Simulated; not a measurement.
# Simulated STM of Pd(100)-(3x1)-Ag surface alloy, part 2 of 3

What would an STM show on Pd(100)-(3x1)-Ag surface alloy at several biases?

Plane-wave DFT, PBE, built-in PAW (the session's first sound run).

So far, work function, upper face (eV): step 2 (relaxation) 4.91.

## Step 3: Band densities for the images

This step: plane-wave DFT, PBE, built-in PAW; Tersoff-Hamann images.

In the Tersoff-Hamann model the current follows the density of the states between the Fermi level and the bias, at the tip's place. That density is a faint tail, so the mesh is dense, empty bands are added and converged tightly, and narrow windows give the spectrum.

input.yaml reads:

```yaml
crystal:
  lattice:
    - [8.2519361364, 0.0, 0.0]
    - [0.0, 2.7506453788, 0.0]
    - [0.0, 0.0, 23.231]
  atoms:
    - { symbol: Pd, position: [0.1666666667, 0.5, 0.3658904051] }
    - { symbol: Pd, position: [0.5000000017, 0.5, 0.3658904051] }
    - { symbol: Pd, position: [0.8333333317, 0.5, 0.3658904051] }
    - { symbol: Pd, position: [1.7e-09, 0.0, 0.4496147389] }
    - { symbol: Pd, position: [0.3333333317, 0.0, 0.4496147389] }
    - { symbol: Pd, position: [0.6666666667, 0.0, 0.4496147389] }
    - { symbol: Pd, position: [0.1666666667, 0.5, 0.5349787876] }
    - { symbol: Pd, position: [0.501715367, 0.5, 0.5367769376] }
    - { symbol: Pd, position: [0.8316179663, 0.5, 0.5367769376] }
    - { symbol: Pd, position: [0.0036762715, 0.0, 0.6208226326] }
    - { symbol: Pd, position: [0.3296570619, 0.0, 0.6208226326] }
    - { symbol: Ag, position: [0.6666666667, 0.0, 0.628640411] }
kpoints:
  mp_grid: { grid: [8, 22, 1] }
hamiltonian:
  xc: pbe
scf:
  occupations: { method: fermi_dirac, width: 0.05 }
  convergence: { dr2_threshold: 1.0e-09 }
  n_extra_bands: 25
efield:
  axis: 3
  dipole_correction: true
  ramp_position: 0.97
  ramp_width: 0.06
output:
  band_densities:
    - { e_range: [-0.2, 0] }
    - { e_range: [-0.7, 0] }
    - { e_range: [-1.5, 0] }
    - { e_range: [0, 0.2] }
    - { e_range: [0, 0.7] }
    - { e_range: [0, 1.5] }
    - { e_range: [-2.0, -1.8] }
    - { e_range: [-1.8, -1.6] }
    - { e_range: [-1.6, -1.4] }
    - { e_range: [-1.4, -1.2] }
    - { e_range: [-1.2, -1.0] }
    - { e_range: [-1.0, -0.8] }
    - { e_range: [-0.8, -0.6] }
    - { e_range: [-0.6, -0.4] }
    - { e_range: [-0.4, -0.2] }
    - { e_range: [0.2, 0.4] }
    - { e_range: [0.4, 0.6] }
    - { e_range: [0.6, 0.8] }
    - { e_range: [0.8, 1.0] }
    - { e_range: [1.0, 1.2] }
    - { e_range: [1.2, 1.4] }
    - { e_range: [1.4, 1.6] }
    - { e_range: [1.6, 1.8] }
    - { e_range: [1.8, 2.0] }
  band_residual_tolerance: 0.0001
  dos: { projected: true, e_range: [-5, 4] }
  write_potential: true
  write_density: true
  volumetric_format: npy
```

Run with:

```console
> dft run input.yaml --threads 8 --pin off --max-ram 12288MiB --backend cpu --events-out ev --progress --plain --runs-dir out
```

Numbers of over 12 decimals in the logs are rounded to 6 here.

The program printed:

```text
[...]
Crystal: 12 atoms, lattice volume = 527.301 Å³
Basis set: ecut = 420 eV, 10347 PW (Γ)
Bands: 134, of which v1, the nominal top of the filled ones, is band 109 counted from 1 (108 counted from 0)
Symmetry: 4 space group operations
[...]
k-points: 60 of 176
[...]
SCF iter   1: F=—  HF=-84288.054685 eV  |F-HF|=—  |Δ(HF+E_count)|=         —  Δρ=7.87e-3  dr2=1.57e0  ethr=1.77e-3  p=0.022 e·Å  D=7.66e-3 V/Å  ΔV_dip=-0.18 eV  dr2_dipole=9.96e-2  V_vac-E_F(+/−)=4.70/4.88 eV  ⟨swp⟩=8.2  Hψ=36027  notcnv=0  defer=283
[...]
SCF iter  16: F=-84287.998966 eV  HF=-84287.998966 eV  |F-HF|=1.75e-10  |Δ(HF+E_count)|=   1.80e-9  Δρ=1.84e-7  dr2=4.57e-10  ethr=1.00e-12  p=0.024 e·Å  D=8.32e-3 V/Å  ΔV_dip=-0.19 eV  dr2_dipole=2.50e-11  V_vac-E_F(+/−)=4.92/5.12 eV  ⟨swp⟩=18.4  Hψ=36560  notcnv=0
SCF 1 converged in 16 iterations: F = -84287.998966 eV  dr2 = 4.57e-10
[...]
SCF converged after 16 iterations
Free energy (F): -84287.998966 eV
[...]
Internal energy: -84287.784058 eV  (E = F + TS)
E sigma→0 (E₀):  -84287.891512 eV
Entropy (-TS):   -0.214908 eV (-17.909 meV/atom)
Fermi energy:    3.324231 eV
Dipole field:    D = 0.008312 V/Å  (p = 0.024222 e·Å, saw-weighted, corrected)
Work function:   Φ+ = 4.9245 eV   Φ− = 5.1176 eV
[...]
--- Band table (eV; the first three rows and the last of 60) ---
  k-point 0: bands = [... 105 lower, 2.9490, 3.0286, 3.0711, 3.1887, 3.2433, 3.2561, 3.3154, 3.3419, ... 21 higher]
  k-point 1: bands = [... 105 lower, 2.9557, 3.0049, 3.0864, 3.1594, 3.2221, 3.2649, 3.2978, 3.3568, ... 21 higher]
  k-point 2: bands = [... 105 lower, 2.9839, 2.9912, 3.0730, 3.1225, 3.1983, 3.1997, 3.2768, 3.4248, ... 21 higher]
  k-point 59: bands = [... 105 lower, 3.6914, 3.7446, 3.9774, 5.9726, 6.1098, 6.2098, 6.2128, 6.4391, ... 21 higher]
--- Band densities, each state counted as filled ---
  window                                       electrons  max residual (eV)  cut levels
  e_range: [-0.2, 0]                            5.738636             3.4e-6           0
  e_range: [-0.7, 0]                           19.806818             3.4e-6           0
  e_range: [-1.5, 0]                           40.647727             3.4e-6           0
  e_range: [0, 0.2]                             3.840909             1.7e-5           0
  e_range: [0, 0.7]                             6.068182             3.4e-5           0
  e_range: [0, 1.5]                             8.784091             4.9e-5           0
  e_range: [-2, -1.8]                           4.522727             2.1e-6           0
  e_range: [-1.8, -1.6]                         4.386364             2.5e-6           0
  e_range: [-1.6, -1.4]                         4.772727             2.5e-6           0
  e_range: [-1.4, -1.2]                         5.238636             2.5e-6           0
  e_range: [-1.2, -1]                           4.875000             2.3e-6           0
  e_range: [-1, -0.8]                           5.534091             2.5e-6           0
  e_range: [-0.8, -0.6]                         5.465909             2.5e-6           0
  e_range: [-0.6, -0.4]                         6.000000             2.5e-6           0
  e_range: [-0.4, -0.2]                         5.352273             2.5e-6           0
  e_range: [0.2, 0.4]                           1.159091             2.3e-5           0
  e_range: [0.4, 0.6]                           0.920455             3.4e-5           0
  e_range: [0.6, 0.8]                           0.465909             3.2e-5           0
  e_range: [0.8, 1]                             0.693182             4.5e-5           0
  e_range: [1, 1.2]                             0.659091             4.9e-5           0
  e_range: [1.2, 1.4]                           0.647727             2.5e-5           0
  e_range: [1.4, 1.6]                           0.715909             2.6e-5           0
  e_range: [1.6, 1.8]                           0.886364             4.4e-5           0
  e_range: [1.8, 2]                             0.568182             3.3e-5           0
```

Wall time 3.1 min (8 threads of Arm Neoverse N1, shared host); peak memory 5.8 GiB.

Reading the cycles: dr2 is the Hartree energy of the density residual (eV), the measure of convergence; HF is the Harris–Foulkes estimate of the energy, which meets the free energy F at convergence.

This step gave:

```
energy at zero smearing        : -84287.8915 eV
work function, upper face      : 4.925 eV
work function, lower face      : 5.118 eV
dipole along the normal        : 0.02422 e·Å
decay constant at -0.2 V       : 1.158 Å⁻¹
decay constant at -0.7 V       : 1.227 Å⁻¹
decay constant at -1.5 V       : 1.252 Å⁻¹
decay constant at +0.2 V       : 1.166 Å⁻¹
decay constant at +0.7 V       : 1.148 Å⁻¹
decay constant at +1.5 V       : 1.046 Å⁻¹
step between the vacuum levels : -0.1931 eV
```

Tip height over the top atom over a1 and a2. Constant current at the density 4.671e-04 e/Å^3, sample bias +0.7 V.

Values in Å, 12 rows by 16 columns, each cell a mean:
```
2.54 2.50 2.47 2.47 2.51 2.54 2.54 2.52 2.52 2.56 2.60 2.60 2.56 2.52 2.52 2.54
2.53 2.49 2.46 2.46 2.50 2.53 2.52 2.50 2.51 2.55 2.59 2.58 2.55 2.51 2.51 2.53
2.51 2.48 2.44 2.44 2.48 2.51 2.51 2.49 2.49 2.54 2.57 2.57 2.53 2.49 2.49 2.51
2.49 2.46 2.42 2.42 2.46 2.49 2.48 2.46 2.47 2.51 2.55 2.55 2.51 2.47 2.46 2.49
2.47 2.44 2.40 2.41 2.45 2.47 2.47 2.44 2.45 2.50 2.53 2.53 2.49 2.45 2.45 2.47
2.46 2.43 2.40 2.40 2.44 2.46 2.46 2.44 2.44 2.49 2.52 2.52 2.48 2.44 2.44 2.46
2.47 2.44 2.40 2.40 2.44 2.47 2.46 2.44 2.45 2.49 2.53 2.53 2.49 2.44 2.44 2.46
2.48 2.45 2.41 2.42 2.46 2.48 2.48 2.45 2.46 2.51 2.54 2.54 2.50 2.46 2.46 2.48
2.50 2.47 2.43 2.44 2.47 2.50 2.50 2.47 2.48 2.53 2.56 2.56 2.52 2.48 2.48 2.50
2.52 2.49 2.45 2.45 2.49 2.52 2.52 2.50 2.50 2.55 2.58 2.58 2.54 2.50 2.50 2.52
2.53 2.50 2.46 2.47 2.51 2.54 2.53 2.51 2.52 2.56 2.60 2.59 2.55 2.52 2.51 2.53
2.54 2.51 2.47 2.47 2.51 2.54 2.54 2.52 2.52 2.57 2.60 2.60 2.56 2.52 2.52 2.54
```
Columns: a1 from 0 to 0.967; rows upwards: a2 from 0 to 0.95.

Tip height over the top atom over a1 and a2. Constant current at the density 1.679e-05 e/Å^3, sample bias +0.7 V.

Ten even steps from '0' (3.963 Å) to '9' (4.041 Å):
```
433211123344555678999998765554
433211123344455678899988765544
432211122344445667899987665444
332111112334445567889887655444
332110112334444567888887654444
322100012233344456788876544433
321100011233334456788876544333
221100011223333456778776543333
221000001223333456777776543333
221000001223333456677766543333
221000001223333456777776543333
221100011223333456778776543333
321100011233334456788876544333
322100012233344456788876544433
332110112334444567888887654444
332111112334445567889887655444
432211122344445667899987665444
433211123344455678899988765544
433211123344555678999998765554
433211123344555678999998765554
```
Columns: a1 from 0 to 0.967; rows upwards: a2 from 0 to 0.95.

Tip height over the top atom over a1 and a2. Constant current at the density 1.501e-03 e/Å^3, sample bias +1.5 V.

Values in Å, 12 rows by 16 columns, each cell a mean:
```
2.49 2.46 2.42 2.42 2.46 2.49 2.49 2.49 2.54 2.62 2.67 2.67 2.61 2.53 2.49 2.49
2.48 2.45 2.41 2.41 2.45 2.48 2.48 2.48 2.53 2.61 2.66 2.66 2.60 2.52 2.48 2.48
2.46 2.43 2.39 2.40 2.43 2.46 2.47 2.47 2.52 2.60 2.65 2.64 2.59 2.51 2.47 2.47
2.44 2.41 2.37 2.38 2.41 2.44 2.44 2.45 2.50 2.58 2.63 2.63 2.57 2.49 2.45 2.45
2.42 2.39 2.36 2.36 2.40 2.43 2.43 2.43 2.49 2.57 2.62 2.61 2.55 2.48 2.43 2.43
2.42 2.38 2.35 2.35 2.39 2.42 2.42 2.43 2.48 2.56 2.61 2.61 2.55 2.47 2.42 2.42
2.42 2.39 2.35 2.36 2.39 2.42 2.42 2.43 2.48 2.56 2.61 2.61 2.55 2.47 2.43 2.42
2.43 2.40 2.37 2.37 2.41 2.44 2.44 2.44 2.49 2.57 2.62 2.62 2.56 2.48 2.44 2.44
2.45 2.42 2.38 2.39 2.42 2.45 2.46 2.46 2.51 2.59 2.64 2.64 2.58 2.50 2.46 2.46
2.47 2.44 2.40 2.41 2.45 2.47 2.48 2.48 2.53 2.61 2.66 2.65 2.60 2.52 2.48 2.48
2.49 2.45 2.42 2.42 2.46 2.49 2.49 2.49 2.54 2.62 2.67 2.66 2.61 2.53 2.49 2.49
2.49 2.46 2.42 2.43 2.46 2.49 2.50 2.50 2.55 2.62 2.67 2.67 2.61 2.54 2.50 2.50
```
Columns: a1 from 0 to 0.967; rows upwards: a2 from 0 to 0.95.

Tip height over the top atom over a1 and a2. Constant current at the density 1.941e-04 e/Å^3, sample bias -0.2 V.

Ten even steps from '0' (2.31 Å) to '9' (2.62 Å):
```
876543456788877778999998777788
776433346778877778899988777788
765433345677776677899987766777
665432345667766667889887666677
654322234566665566788876655666
554211124556555556778776555556
543210123455554455677765544555
443100013445444445677765444445
432100012344443345667665433444
432100012344443345667665433444
432100012344443345667665433444
443100013445444445677765444445
543210123455554455677765544555
554211124556555556778776555556
654322234566665566788876655666
665432345667766667889887666677
765433345677776677899987766777
776433346778877778899988777788
876543456788877778999998777788
876543456788877778999998777788
```
Columns: a1 from 0 to 0.967; rows upwards: a2 from 0 to 0.95.

Density over a1 and a2. Constant height 4 Å over the top atom, sample bias -1.5 V.

Ten even steps from '_' (2.37 × 1e-5 e/Å³) to '@' (3.00 × 1e-5 e/Å³):
```
++++==::::..::::==++++**********##%%@@@@@@@@@@%%##**********
++==--::::..::::--==++**********##%%@@@@@@@@@@%%##**********
++==--::......::--==++**********####%%@@@@@@%%####**********
++==--::......::--==++++++++******##%%@@@@@@%%##******++++++
====--::..__..::--====++++++++****##%%%%@@%%%%##****++++++++
==--::..______..::--==++++++++++**####%%%%%%####**++++++++++
==--::..______..::--======++++++****##%%%%%%##****++++++====
==--::..______..::--==========++++**##%%%%%%##**++++========
----::..______..::----========++++**####%%####**++++========
----::..______..::----========++++**####%%####**++++========
----::..______..::----========++++**####%%####**++++========
==--::..______..::--==========++++**##%%%%%%##**++++========
==--::..______..::--======++++++****##%%%%%%##****++++++====
==--::..______..::--==++++++++++**####%%%%%%####**++++++++++
====--::..__..::--====++++++++****##%%%%@@%%%%##****++++++++
++==--::......::--==++++++++******##%%@@@@@@%%##******++++++
++==--::......::--==++**********####%%@@@@@@%%####**********
++==--::::..::::--==++**********##%%@@@@@@@@@@%%##**********
++++==::::..::::==++++**********##%%@@@@@@@@@@%%##**********
**++==--::..::--==++**********####%%@@@@@@@@@@%%####********
```
Columns: a1 from 0 to 0.967; rows upwards: a2 from 0 to 0.95.

Table of local density of states 4 A over the top atom by energy, zero at the Fermi level; values in e/(Å³ eV):

```
energy (eV)  mean over the cell  over Ag (atom 12)  over Pd (atom 10)
      -1.90              5.6e-6             9.2e-6             4.1e-6
      -1.70              5.0e-6             8.4e-6             3.3e-6
      -1.50              5.0e-6             7.8e-6             3.8e-6
      -1.30              6.5e-6             8.0e-6             6.0e-6
      -1.10              1.3e-5             1.9e-5             1.1e-5
      -0.90              2.2e-5             2.6e-5             2.1e-5
      -0.70              2.2e-5             2.0e-5             2.5e-5
      -0.50              2.2e-5             1.9e-5             2.6e-5
      -0.30              1.4e-5             1.4e-5             1.5e-5
      -0.10              3.3e-5             4.0e-5             3.2e-5
       0.10              2.1e-5             2.2e-5             2.2e-5
       0.30              2.4e-5             2.7e-5             2.4e-5
       0.50              3.5e-5             4.0e-5             3.5e-5
       0.70              2.1e-5             2.8e-5             1.8e-5
       0.90              3.8e-5             5.2e-5             3.4e-5
       1.10              7.1e-5             9.7e-5             6.0e-5
       1.30              8.8e-5             1.2e-4             7.8e-5
       1.50              9.4e-5             9.2e-5             9.8e-5
       1.70              1.5e-4             2.1e-4             1.3e-4
       1.90              5.4e-5             4.2e-5             6.1e-5
```

States from 0 to 1.5 eV. Table of planar mean of the window's density by height over the top atom:

```
height over the top atom (Å)  planar mean of the window's density (e/Å³)
                        1.50                                     0.00913
                        1.75                                     0.00602
                        2.00                                     0.00386
                        2.25                                     0.00242
                        2.50                                     0.00150
                        2.75                                      9.2e-4
                        3.00                                      5.6e-4
                        3.25                                      3.4e-4
                        3.50                                      2.0e-4
                        3.75                                      1.2e-4
                        4.00                                      7.1e-5
                        4.25                                      4.2e-5
                        4.50                                      2.5e-5
                        4.75                                      1.5e-5
                        5.00                                      8.6e-6
                        5.25                                      5.0e-6
                        5.50                                      3.0e-6
                        5.75                                      1.7e-6
                        6.00                                      1.0e-6
                        6.25                                      6.0e-7
                        6.50                                      3.6e-7
                        6.75                                      2.1e-7
                        7.00                                      1.2e-7
```

Projected DOS per atom over height of the atomic layer and energy from the Fermi level. Layers: Pd3 Pd3 Pd3 AgPd2 from below.

Values in states/eV, 22 rows by 4 columns, each cell a mean:
```
0.01 0.02 0.02 0.02
0.01 0.02 0.02 0.04
0.02 0.02 0.02 0.03
0.02 0.03 0.04 0.05
0.03 0.04 0.04 0.07
0.04 0.05 0.05 0.09
0.04 0.06 0.06 0.10
0.06 0.08 0.08 0.11
0.29 0.16 0.19 0.16
1.57 1.76 1.57 1.06
2.37 2.28 2.12 1.98
2.79 1.94 1.94 2.21
2.48 1.48 2.14 1.74
2.56 1.52 1.63 2.03
2.58 1.43 1.66 2.23
2.41 2.49 2.35 2.04
1.68 1.69 2.15 1.89
1.33 1.58 1.49 1.98
1.67 1.90 1.72 2.23
1.43 2.40 1.66 2.09
0.81 2.48 2.35 2.07
0.24 0.96 1.07 1.24
```
Columns: height of the atomic layer (Å) from 8.5 to 14.5; rows upwards: energy from the Fermi level (eV) from -4.97 to 3.92.

Band density in the ca plane at fractional y = 0.000, with atoms of Pd and Ag within 0.2 Å of it.

Ten steps, logarithmic in the rise over the least value, from '0' (0.00 Å⁻³) to '9' (0.39 Å⁻³), each cell a mean:
```
00000000379996200002578863100000000000000000
00000000257775200001355642100000000000000000
00011010123332001000123321100000000000000000
00111111001110011100011111000000000000000000
00011110124442101000011111000000000000000000
00011100257775200000023321100000000000000000
00000000268985200000134421100000000000000000
00000000268985200000135421100000000000000000
00011100258885200000024321100000000000000000
00011110134443100000011111000000000000000000
00111111001110011100001111000000000000000000
00011110023321001100122221100000000000000000
00000000257764100001355542100000000000000000
00000000379986200002578763100000000000000000
00000000369996200003688753100000000000000000
00000000268996200003687642100000000000000000
00011000146664100001455531100000000000000000
00111010012221000000122211000000000000000000
00111010012221011000111111000000000000000000
00011000135564100001344431100000000000000000
00000000268896200002677642100000000000000000
00000000369996200003688753100000000000000000
```
Columns run along c (16.0 Å, from fractional 0.28 to 0.97 of the cell), rows up along a (8.3 Å). Atoms in or near the plane, at fractional coordinates: Pd at (0.45, 0.00), Pd at (0.45, 0.33), Pd at (0.45, 0.67), Pd at (0.62, 0.00), Pd at (0.62, 0.33), Ag at (0.63, 0.67).

Band density in the ca plane at fractional y = 0.000, with atoms of Pd and Ag within 0.2 Å of it.

Ten steps, logarithmic in the rise over the least value, from '0' (0.0 Å⁻³) to '9' (1.2 Å⁻³), each cell a mean:
```
00001101368986300014799974210000000000000000
00011111247764200002467753100000000000000000
00111111123432001110234432100000000000000000
00112111011110011110112221000000000000000000
00111111124442101110012211000000000000000000
00011111257774200000124421100000000000000000
00001001368986300000135532100000000000000000
00001001368986300000145532100000000000000000
00011111257875200000135421100000000000000000
00111111124542101110012211000000000000000000
00112111011111011110011211000000000000000000
00111111013321001110134432100000000000000000
00111111246764100101467653100000000000000000
00011101368986300014789864210000000000000000
00000001479996310014899974210000000000000000
00011101368886200014799864210000000000000000
00111110135663101102466543100000000000000000
00112111012321011110123222100000000000000000
00112111012221011110122221100000000000000000
00111110135653101101466542100000000000000000
00011101367885200013798764210000000000000000
00001001479996310014899974210000000000000000
```
Columns run along c (16.0 Å, from fractional 0.28 to 0.97 of the cell), rows up along a (8.3 Å). Atoms in or near the plane, at fractional coordinates: Pd at (0.45, 0.00), Pd at (0.45, 0.33), Pd at (0.45, 0.67), Pd at (0.62, 0.00), Pd at (0.62, 0.33), Ag at (0.63, 0.67).

Band density in the ca plane at fractional y = 0.000, with atoms of Pd and Ag within 0.2 Å of it.

Ten steps, logarithmic in the rise over the least value, from '0' (0.0 Å⁻³) to '9' (2.4 Å⁻³), each cell a mean:
```
00011111368986310014799874210000000000000000
00111211246764211112567653100000000000000000
00112221123432111111234432100000000000000000
00122221012221111211112221100000000000000000
00112221124442111211012221100000000000000000
00111111257764211110134432100000000000000000
00011111478986310000246542100000000000000000
00011111479987410000256642100000000000000000
00111111257875211110135432100000000000000000
00112211124542111211012221100000000000000000
00122221012221111211111221100000000000000000
00122221113321111111233332100000000000000000
00112211246753211112467653100000000000000000
00011111368886310014789864210000000000000000
00011111479997410015899974210000000000000000
00011111367876310014799864200000000000000000
00112211135653111112466542100000000000000000
00122221112321111110123321100000000000000000
00122221012221111110122221100000000000000000
00112211135553111112466542100000000000000000
00111111357875310014788863200000000000000000
00011111479997410015899974210000000000000000
```
Columns run along c (16.0 Å, from fractional 0.28 to 0.97 of the cell), rows up along a (8.3 Å). Atoms in or near the plane, at fractional coordinates: Pd at (0.45, 0.00), Pd at (0.45, 0.33), Pd at (0.45, 0.67), Pd at (0.62, 0.00), Pd at (0.62, 0.33), Ag at (0.63, 0.67).

By hand: a state at energy E under a flat barrier decays with κ = 0.512 √(barrier in eV) Å⁻¹. For the window at +0.2 V the mean barrier is 4.92 − (+0.10) = 4.82 eV, so κ = 1.13 Å⁻¹ for states at the zone centre; the fit gives 1.17 Å⁻¹. It is larger, as for states with momentum along the surface, which decay faster.

Over the biases and setpoints the corrugation runs from 0.049 to 0.34 Å.

(Part 2 of 3 ends here.)

[Logs are printed without paths, hosts, clocks, repeated set-up lines and the standing remarks that a program may print on its own settings, such as how far it seeks lower states.]

[Hosts, paths, dates, database ids (printed as entryN), source tags and the programs' standing remarks are cut or masked in the printed files.]
